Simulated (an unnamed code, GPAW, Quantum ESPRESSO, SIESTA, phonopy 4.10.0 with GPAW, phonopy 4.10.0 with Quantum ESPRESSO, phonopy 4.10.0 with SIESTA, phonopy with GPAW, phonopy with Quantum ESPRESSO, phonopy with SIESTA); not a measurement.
# Li3Os (Fm-3m): frozen phonons in the unit cell

Is this structure of Li3Os (Fm-3m) stable at the zone centre, and do the programs agree?

Method: DFT LDA, scalar-relativistic, plane waves, JTH PAW pseudopotentials (first level), in Quantum ESPRESSO 7.5.

Report form: the programs' logs are mostly left out.

The structure was built from a prototype and need not be the compound's stable phase.

## Step 1: Set-up

The structure is cubic, space group Fm-3m (No. 225). Conventional cell: a = 6.665 Å, b = 6.665 Å, c = 6.665 Å, α = 90.00°, β = 90.00°, γ = 90.00°. Os has 8 Li at 2.89 Å nearest. Nearest to Li lie 8 Li at 2.89 Å. Nearest to Li lie 4 Li at 2.89 Å and 4 Os at 2.89 Å. Farther neighbours are not listed.

## Step 2: A first look

A cheap run with smearing and empty bands tells whether the crystal has a gap, which sets the smearing width and the k meshes later on.

This step: DFT PBEsol, scalar-relativistic, plane waves, PAW; PAW set soft_1 (unnamed code).

Contents of input.yaml:

```yaml
crystal:
  lattice:
    - [-3.33246199, 0.0, 3.33246199]
    - [0.0, 3.33246199, 3.33246199]
    - [-3.33246199, 3.33246199, 0.0]
  atoms:
    - { symbol: Os, position: [0.0, 0.0, 0.0] }
    - { symbol: Li, position: [0.5, 0.5, 0.5] }
    - { symbol: Li, position: [0.75, 0.75, 0.75] }
    - { symbol: Li, position: [0.25, 0.25, 0.25] }
kpoints:
  mp_grid: { grid: [6, 6, 6] }
hamiltonian:
  xc: pbesol
  pseudopotentials: { kind: paw, paw: { folder: soft_1 }, xc_functional: pbe }
scf:
  occupations: { method: gaussian, width: 0.1 }
output:
  forces: true
  stress: true
  eigenvalues: true
```

The run is started by

```console
$ dft run input.yaml --threads 4 --pin off --max-ram 9216MiB --backend cpu --events-out ev --progress --plain --runs-dir out
```

Elapsed: 1.6 s, on 4 threads of Arm Neoverse V1, shared host; peak memory 0.33 GiB.

Worked out from the results:

| Property | Result |
| --- | --- |
| pressure | -9.214 GPa |
| volume per atom | 18.50 Å³ |
| gap on the k-mesh | 0 eV |

No gap opens on this mesh, so smearing is kept; the start stands at -9.2 GPa.

## Step 3: The level's own cell, Quantum ESPRESSO LDA

A level has its own equilibrium cell, which is sought here; levels that aren't relaxed below take the first one's cell. Plane waves with JTH PAW potentials: the basis doesn't move with the atoms and converges with the cutoff.

This step: DFT LDA, scalar-relativistic, plane waves, JTH PAW pseudopotentials (Quantum ESPRESSO 7.5).

Contents of relax.py:

```python
import os
import numpy as np
from ase.io import read, write
from ase.calculators.espresso import Espresso, EspressoProfile
from ase.constraints import FixSymmetry
from ase.optimize import BFGS
from ase.filters import FrechetCellFilter

def calculator(label):
    return Espresso(profile=EspressoProfile(command='mpirun -n 4 pw.x -nk 4', pseudo_dir=os.path.abspath('pseudo')), directory=label,
                    pseudopotentials={'Os': 'Os.upf', 'Li': 'Li.upf'}, kpts=(12, 12, 12),
                    input_data=dict(ecutwfc=68.0, ecutrho=340.0, occupations='smearing', smearing='fd', degauss=0.00735, conv_thr=1e-10,
                                    mixing_beta=0.7, electron_maxstep=200, tprnfor=True, tstress=True, disk_io='none'))

atoms = read('POSCAR')
atoms.set_constraint(FixSymmetry(atoms, symprec=1e-3))
atoms.calc = calculator('relax')
opt = BFGS(FrechetCellFilter(atoms), trajectory='relax.traj')
if not opt.run(fmax=0.002, steps=80):
    raise RuntimeError('relaxation not converged')
print('cell', atoms.cell.cellpar().round(4), 'volume per atom', round(atoms.get_volume() / len(atoms), 4))
```

Contents of POSCAR:

```
Os Li
 1.0000000000000000
    -3.3324619900000001    0.0000000000000000    3.3324619900000001
     0.0000000000000000    3.3324619900000001    3.3324619900000001
    -3.3324619900000001    3.3324619900000001    0.0000000000000000
 Os  Li 
   1   3
Direct
 -0.0000000000000000  0.0000000000000000 -0.0000000000000000
  0.5000000000000000  0.5000000000000000  0.5000000000000000
  0.7500000000000000  0.7500000000000000  0.7500000000000000
  0.2500000000000000  0.2500000000000000  0.2500000000000000
```

The run is started by

```console
$ python relax.py
```

The steps of the relaxation:

```tsv
step	energy less that of the first step (eV)	volume (Å³)
1	0.0000	74.02
2	-0.0628	73.06
3	-0.6771	62.88
4	-1.0354	54.12
5	-1.0842	49.01
6	-1.0884	50.15
7	-1.0884	50.07
```

```tsv
cell as run	before	after	change
a (Å)	4.713	4.137	-12.2 %
b (Å)	4.713	4.137	-12.2 %
c (Å)	4.713	4.137	-12.2 %
volume (Å³/atom)	18.50	12.52	-32.4 %
```

Final coordinates:

```
Os Li
1.0
    -2.92530    0.00000    2.92530
     0.00000    2.92530    2.92530
    -2.92530    2.92530    0.00000
Os Li
1 3
Direct
  0.00000 0.00000 0.00000
  0.50000 0.50000 0.50000
  0.75000 0.75000 0.75000
  0.25000 0.25000 0.25000
```

Numbers from this step:

```
volume per atom : 12.52 Å³
```

The cutoff is raised for this step, since the stress converges more slowly than the forces and a low one would shrink the cell.

## Step 4: Forces on displaced atoms, Quantum ESPRESSO LDA (own cell)

At the zone centre all cells move alike, so single atoms of the unit cell are moved, by 0.01 Å along the few directions that symmetry leaves unlike.

Contents of forces.py:

```python
import os
import numpy as np
from ase.io import read, write
from ase.calculators.espresso import Espresso, EspressoProfile
from glob import glob

def calculator(label):
    return Espresso(profile=EspressoProfile(command='mpirun -n 4 pw.x -nk 4', pseudo_dir=os.path.abspath('pseudo')), directory=label,
                    pseudopotentials={'Os': 'Os.upf', 'Li': 'Li.upf'}, kpts=(12, 12, 12),
                    input_data=dict(ecutwfc=50.0, ecutrho=250.0, occupations='smearing', smearing='fd', degauss=0.00735, conv_thr=1e-10,
                                    mixing_beta=0.7, electron_maxstep=200, tprnfor=True, tstress=False, disk_io='none'))

forces = []
for name in sorted(glob('POSCAR-*')):
    atoms = read(name, format='vasp')
    atoms.calc = calculator(name.replace('POSCAR', 'disp'))
    forces.append(atoms.get_forces())
    print(name, 'energy', round(atoms.get_potential_energy(), 6), 'eV  largest force', round(float(abs(forces[-1]).max()), 5), 'eV/A', flush=True)
np.save('forces.npy', np.array(forces))
```

Contents of POSCAR:

```
Os Li
 1.0000000000000000
    -2.9253015999999983    0.0000000000000000    2.9253015999999974
     0.0000000000000000    2.9253015999999961    2.9253015999999956
    -2.9253015999999983    2.9253015999999974    0.0000000000000000
 Os  Li 
   1   3
Direct
 -0.0000000000000000  0.0000000000000000 -0.0000000000000000
  0.5000000000000000  0.4999999999999999  0.5000000000000000
  0.7500000000000001  0.7500000000000001  0.7500000000000000
  0.2500000000000000  0.2500000000000000  0.2500000000000000
```

Contents of displace.py:

```python
import phonopy
from phonopy.interface.calculator import read_crystal_structure, write_supercells_with_displacements

cell, info = read_crystal_structure('POSCAR', interface_mode='vasp')
ph = phonopy.Phonopy(cell, supercell_matrix=[1, 1, 1], primitive_matrix='P')
ph.generate_displacements(distance=0.01)
write_supercells_with_displacements('vasp', ph.supercell, ph.supercells_with_displacements)
ph.save('phonopy_disp.yaml')
print(len(ph.supercells_with_displacements), 'displaced supercells of', len(ph.supercell), 'atoms')
```

The run is started by

```console
$ python displace.py
$ python forces.py
```

The largest force components lie between 0.021 and 0.048 eV/Å. The forces are taken at 50 Ry, well under the cutoff of the relaxation, so they carry a larger basis error.

## Step 5: From forces to phonons, Quantum ESPRESSO LDA (own cell)

Forces over shifts give the constants, symmetry fills in the rest, and the drift of the forces is removed so that the acoustic modes vanish at Γ.

Contents of phonons.py:

```python
import numpy as np
import phonopy

ph = phonopy.load('phonopy_disp.yaml', produce_fc=False, is_nac=False)
f = np.load('forces.npy')
ph.forces = f - f.mean(axis=1, keepdims=True)
ph.produce_force_constants()
ph.symmetrize_force_constants()
ph.run_qpoints([[0, 0, 0]])
print('THz', np.round(ph.qpoints.frequencies[0], 3))
ph.set_irreps([0, 0, 0], degeneracy_tolerance=0.05)
ph.show_irreps()
```

The run is started by

```console
$ python phonons.py
```

Worked out from the results:

| Quantity | Value |
| --- | --- |
| highest optical zone-centre mode (no LO-TO term) | 462.6 cm⁻¹ |
| lowest optical zone-centre mode | 279.9 cm⁻¹ |

No LO-TO term; unit eigenvectors of the mass-weighted matrix. The modes at Γ (shares of kinetic energy by element, %):

```tsv
mode	frequency (cm⁻¹)	symmetry	Os %	Li %
1	0.0	T1u	90	10
2	0.0	T1u	90	10
3	0.0	T1u	90	10
4	279.9	T1u	8	92
5	279.9	T1u	8	92
6	279.9	T1u	8	92
7	408.8	T2g	0	100
8	408.8	T2g	0	100
9	408.8	T2g	0	100
10	462.6	T1u	1	99
11	462.6	T1u	1	99
12	462.6	T1u	1	99
```

Displacements in mode 6 (279.9 cm⁻¹), the largest set to 1:
```
Os1  0.00 -0.01 -0.07
Li2  0.00  0.11  1.00
Li3  0.00  0.05  0.43
Li4  0.00  0.05  0.43
```

Displacements in mode 7 (408.8 cm⁻¹), the largest set to 1:
```
Os1  0.00  0.00  0.00
Li2  0.00  0.00  0.00
Li3 -1.00  0.10  0.00
Li4  1.00 -0.10  0.00
```

The lowest optical mode at Γ lies at 280 cm⁻¹.

## Step 6: The level's own cell, GPAW LDA

A level has its own equilibrium cell, which is sought here; levels that aren't relaxed below take the first one's cell. Plane waves don't move with the atoms and converge with the cutoff; the PAW setups add fixed atomic parts.

This step: DFT LDA, scalar-relativistic, plane waves, GPAW PAW setups (GPAW 26.7.0).

Contents of relax.py:

```python
import os
import numpy as np
from ase.io import read, write
from gpaw import GPAW, PW, FermiDirac
from ase.constraints import FixSymmetry
from ase.optimize import BFGS
from ase.filters import FrechetCellFilter

def calculator(label):
    return GPAW(mode=PW(850), xc='LDA', kpts={'size': (12, 12, 12), 'gamma': True}, occupations=FermiDirac(0.1),
                convergence={'forces': 1e-4, 'density': 1e-7}, maxiter=200, txt=label + '.txt')

atoms = read('POSCAR')
atoms.set_constraint(FixSymmetry(atoms, symprec=1e-3))
atoms.calc = calculator('relax')
opt = BFGS(FrechetCellFilter(atoms), trajectory='relax.traj')
if not opt.run(fmax=0.002, steps=80):
    raise RuntimeError('relaxation not converged')
print('cell', atoms.cell.cellpar().round(4), 'volume per atom', round(atoms.get_volume() / len(atoms), 4))
```

POSCAR is that of step 4.

The run is started by

```console
$ mpirun -n 4 gpaw python relax.py
```

Relaxation path:

```tsv
step	energy less that of the first step (eV)	volume (Å³)
1	0.0000	50.07
2	-0.0002	50.11
3	-0.0025	50.88
```

```tsv
conventional cell, symmetrised	before	after	change
a (Å)	5.851	5.882	+0.5 %
b (Å)	5.851	5.882	+0.5 %
c (Å)	5.851	5.882	+0.5 %
volume (Å³/atom)	12.52	12.72	+1.6 %
```

The relaxed structure:

```
CELL_PARAMETERS angstrom
-2.94099 0.00000 2.94099
0.00000 2.94099 2.94099
-2.94099 2.94099 0.00000
ATOMIC_POSITIONS crystal
Os 0.00000 0.00000 0.00000
Li 0.50000 0.50000 0.50000
Li 0.75000 0.75000 0.75000
Li 0.25000 0.25000 0.25000
```

Numbers from this step:

```
volume per atom : 12.72 Å³
```

Its volume is 1.6 % above that of the first level. The cutoff is raised for this step, since the stress converges more slowly than the forces and a low one would shrink the cell.

## Step 7: Forces on displaced atoms, GPAW LDA (own cell)

Contents of forces.py:

```python
import os
import numpy as np
from ase.io import read, write
from gpaw import GPAW, PW, FermiDirac
from glob import glob
from ase.parallel import parprint, world

def calculator(label):
    return GPAW(mode=PW(650), xc='LDA', kpts={'size': (12, 12, 12), 'gamma': True}, occupations=FermiDirac(0.1),
                convergence={'forces': 1e-4, 'density': 1e-7}, maxiter=200, txt=label + '.txt')

forces = []
for name in sorted(glob('POSCAR-*')):
    atoms = read(name, format='vasp')
    atoms.calc = calculator(name.replace('POSCAR', 'disp'))
    forces.append(atoms.get_forces())
    parprint(name, 'energy', round(atoms.get_potential_energy(), 6), 'eV  largest force', round(float(abs(forces[-1]).max()), 5), 'eV/A', flush=True)
if world.rank == 0:
    np.save('forces.npy', np.array(forces))
```

Contents of POSCAR:

```
Os Li
 1.0000000000000000
    -2.9409872999999989    0.0000000000000000    2.9409872999999975
     0.0000000000000000    2.9409872999999971    2.9409872999999975
    -2.9409872999999989    2.9409872999999971    0.0000000000000000
 Os  Li 
   1   3
Direct
 -0.0000000000000000  0.0000000000000000  0.0000000000000000
  0.5000000000000000  0.5000000000000000  0.5000000000000000
  0.7499999999999998  0.7500000000000001  0.7500000000000001
  0.2500000000000000  0.2500000000000000  0.2500000000000000
```

displace.py is that of step 4.

The run is started by

```console
$ python displace.py
$ mpirun -n 4 gpaw python forces.py
```

Numbers from this step:

```
net force left over, by displaced cell : 0, 0, 0 eV/Å
```

The largest force components lie between 0.021 and 0.047 eV/Å. The forces are taken at 650 eV, well under the cutoff of the relaxation, so they carry a larger basis error.

## Step 8: From forces to phonons, GPAW LDA (own cell)

phonons.py is that of step 5.

The run is started by

```console
$ python phonons.py
```

Numbers from this step:

```yaml
highest_optical_zone_centre_mode_no_lo_to_term: 458.3 cm⁻¹
lowest_optical_zone_centre_mode: 276.6 cm⁻¹
```

No LO-TO term; unit eigenvectors of the mass-weighted matrix. Modes at Γ, with each element's share of the kinetic energy:

```tsv
mode	frequency (cm⁻¹)	symmetry	Os %	Li %
1	0.0	T1u	90	10
2	0.0	T1u	90	10
3	0.0	T1u	90	10
4	276.6	T1u	8	92
5	276.6	T1u	8	92
6	276.6	T1u	8	92
7	408.3	T2g	0	100
8	408.3	T2g	0	100
9	408.3	T2g	0	100
10	458.3	T1u	1	99
11	458.3	T1u	1	99
12	458.3	T1u	1	99
```

The highest optical mode goes from 463 cm⁻¹ in the first level to 458 cm⁻¹, in a cell 1.6 % larger, which alone would push it that way.

## Step 9: The two compared: Quantum ESPRESSO LDA JTH PAW 50 (own cell) and GPAW LDA 650 (own cell)

Both runs label their modes, so like is set beside like.

Numbers from this step:

```
root-mean-square difference : 3.14 cm⁻¹
largest difference          : 4.27 cm⁻¹
```

Optical modes, paired by symmetry label. Frequencies side by side, by row:

```tsv
q (reciprocal lattice)	mode	Quantum ESPRESSO LDA JTH PAW 50 (own cell) (cm⁻¹)	GPAW LDA 650 (own cell) (cm⁻¹)
0 0 0	4	279.9	276.6
0 0 0	5	279.9	276.6
0 0 0	6	279.9	276.6
0 0 0	7	408.8	408.3
0 0 0	8	408.8	408.3
0 0 0	9	408.8	408.3
0 0 0	10	462.6	458.3
0 0 0	11	462.6	458.3
0 0 0	12	462.6	458.3
```

The largest difference on the solved modes is 4.3 cm⁻¹, 0.92 % of the first level's highest frequency, on a mode that goes from 463 to 458 cm⁻¹.

## Step 10: Displaced cells, SIESTA PBEsol DZP

Strictly confined atomic orbitals (DZP) keep the basis small; forces then carry an error of the basis and a ripple from the real-space grid.

This step: DFT PBEsol, numerical atomic orbitals (DZP), PseudoDojo norm-conserving pseudopotentials converted to PSML (SIESTA 5.4.2).

Contents of forces.py:

```python
import os
import numpy as np
from ase.io import read, write
from ase.units import Rydberg
from ase.calculators.siesta import Siesta
from ase.calculators.siesta.parameters import Species
from glob import glob

def calculator(label):
    return Siesta(label='siesta', directory=label, command='mpirun -n 4 siesta < PREFIX.fdf > PREFIX.out', xc='PBEsol', basis_set='DZP',
                  energy_shift=0.005 * Rydberg, mesh_cutoff=800 * Rydberg, spin='non-polarized', pseudo_path=os.path.abspath('pseudo'), symlink_pseudos=True,
                  species=[Species(symbol=e, basis_set='DZP', pseudopotential=e + '.psml') for e in ['Os', 'Li']],
                  fdf_arguments={'kgrid.MonkhorstPack': ['12 0 0 0.0', '0 12 0 0.0', '0 0 12 0.0'], 'SCF.DM.Tolerance': 1e-6, 'MaxSCFIterations': 200, 'SCF.MustConverge': True,
                                 'ElectronicTemperature': '0.1 eV', 'SCF.Mixer.Weight': 0.2, 'SCF.Mixer.History': 8, 'Diag.ParallelOverK': True, 'PAO.Polarization.NonPerturbative': True,
                                 'Grid.CellSampling': ['0.5 0.5 0.0', '0.5 0.0 0.5', '0.0 0.5 0.5']})

forces = []
for name in sorted(glob('POSCAR-*')):
    atoms = read(name, format='vasp')
    atoms.calc = calculator(name.replace('POSCAR', 'disp'))
    forces.append(atoms.get_forces())
    print(name, 'energy', round(atoms.get_potential_energy(), 6), 'eV  largest force', round(float(abs(forces[-1]).max()), 5), 'eV/A', flush=True)
np.save('forces.npy', np.array(forces))
```

Contents of POSCAR:

```
Os Li
 1.0000000000000000
    -2.9253015999999983    0.0000000000000000    2.9253015999999974
     0.0000000000000000    2.9253015999999961    2.9253015999999956
    -2.9253015999999983    2.9253015999999974    0.0000000000000000
 Os  Li 
   1   3
Direct
 -0.0000000000000000  0.0000000000000000 -0.0000000000000000
  0.5000000000000000  0.4999999999999999  0.5000000000000000
  0.7500000000000001  0.7500000000000001  0.7500000000000000
  0.2500000000000000  0.2500000000000000  0.2500000000000000
```

displace.py is that of step 7.

The run is started by

```console
$ python displace.py
$ python forces.py
```

Numbers from this step:

```yaml
net_force_left_over_by_displaced_cell: 3.70e-4, 1.10e-4, 1.40e-4 eV/Å
```

The largest force components lie between 0.024 and 0.051 eV/Å.

## Step 11: From forces to phonons, SIESTA PBEsol DZP

phonons.py is that of step 8.

The run is started by

```console
$ python phonons.py
```

Numbers from this step:

```yaml
highest_optical_zone_centre_mode_no_lo_to_term: 479.1 cm⁻¹
lowest_optical_zone_centre_mode: 298.7 cm⁻¹
```

No LO-TO term; unit eigenvectors of the mass-weighted matrix. The modes at Γ (shares of kinetic energy by element, %):

```tsv
mode	frequency (cm⁻¹)	symmetry	Os %	Li %
1	0.0	T1u	90	10
2	0.0	T1u	90	10
3	0.0	T1u	90	10
4	298.7	T1u	9	91
5	298.7	T1u	9	91
6	298.7	T1u	9	91
7	422.8	T2g	0	100
8	422.8	T2g	0	100
9	422.8	T2g	0	100
10	479.1	T1u	1	99
11	479.1	T1u	1	99
12	479.1	T1u	1	99
```

The highest optical mode goes from 463 cm⁻¹ in the first level to 479 cm⁻¹ in the same cell, which was relaxed with LDA and not with PBEsol.

## Step 12: Side by side: Quantum ESPRESSO LDA JTH PAW 50 (own cell) and SIESTA PBEsol DZP

Numbers from this step:

| Property | Result |
| --- | --- |
| root-mean-square difference | 16.59 cm⁻¹ |
| largest difference | 18.82 cm⁻¹ |

Optical modes, paired by symmetry label. Frequencies side by side, by row:

```tsv
q (reciprocal lattice)	mode	Quantum ESPRESSO LDA JTH PAW 50 (own cell) (cm⁻¹)	SIESTA PBEsol DZP (cm⁻¹)
0 0 0	4	279.9	298.7
0 0 0	5	279.9	298.7
0 0 0	6	279.9	298.7
0 0 0	7	408.8	422.8
0 0 0	8	408.8	422.8
0 0 0	9	408.8	422.8
0 0 0	10	462.6	479.1
0 0 0	11	462.6	479.1
0 0 0	12	462.6	479.1
```

The largest difference on the solved modes is 18.8 cm⁻¹, 4.1 % of the first level's highest frequency, on a mode that goes from 280 to 299 cm⁻¹.

## Step 13: All levels side by side

Results are set side by side.

Optical modes at the zone centre, no LO-TO term. Levels:

```tsv
level	volume (Å³/atom)	highest (cm⁻¹)	median (cm⁻¹)	lowest optical (cm⁻¹)	imaginary modes
Quantum ESPRESSO LDA JTH PAW 50 (own cell)	12.52	462.6	408.8	279.9	0
GPAW LDA 650 (own cell)	12.72	458.3	408.3	276.6	0
SIESTA PBEsol DZP	12.52	479.1	422.8	298.7	0
```

The highest mode spans 458.3 to 479.1 cm⁻¹ over the rows.

## Step 14: What came out

```
space group after relaxation                                                : Fm-3m
highest and lowest optical mode, Quantum ESPRESSO LDA JTH PAW 50 (own cell) : 463 and 280 cm⁻¹
highest and lowest optical mode, GPAW LDA 650 (own cell)                    : 458 and 277 cm⁻¹
highest and lowest optical mode, SIESTA PBEsol DZP                          : 479 and 299 cm⁻¹
highest optical zone-centre mode (no LO-TO term) (first level)              : 462.6 cm⁻¹
```

What this shows: With Quantum ESPRESSO LDA the optical modes of Li3Os at the zone centre run from 280 to 463 cm⁻¹, so it is stable at Γ. In the first level's cell, SIESTA PBEsol DZP misses Quantum ESPRESSO LDA JTH PAW 50 by 3.6 % of its highest frequency (root mean square). Each in its own relaxed cell, GPAW LDA 650 misses Quantum ESPRESSO LDA JTH PAW 50 by 0.68 % of its highest frequency (root mean square). GPAW LDA 650 (own cell) and SIESTA PBEsol DZP stand 4.2 % apart by the same measure. No row of the table has an imaginary mode at the zone centre; other wavevectors were not solved. These are harmonic frequencies at zero temperature: anharmonic shifts and linewidths and thermal expansion are left out. Spin-orbit coupling is left out, which can matter for the heavy elements here. In a metal the frequencies hang on the k mesh and the smearing, most of all near Kohn anomalies. The runs are without spin polarisation, although the cell has an odd electron count or an open d or f shell, so a magnetic state was not tested. The unnamed code's run uses PAW files made for PBE under another functional. The structure is a hypothetical one, built on a prototype. The electrons are smeared by 0.1 eV in the forces, which acts like an electron temperature; in a metal or semimetal, modes can move by several per cent with it and with the k mesh.

[Host names and launcher messages were left out of these logs when they were recorded.]

[Logs are printed without paths, hosts, clocks, repeated set-up lines and the standing remarks that a program may print on its own settings, such as how far it seeks lower states.]

[Hosts, paths, dates, database ids (printed as entryN), source tags and the programs' standing remarks are cut or masked in the printed files.]
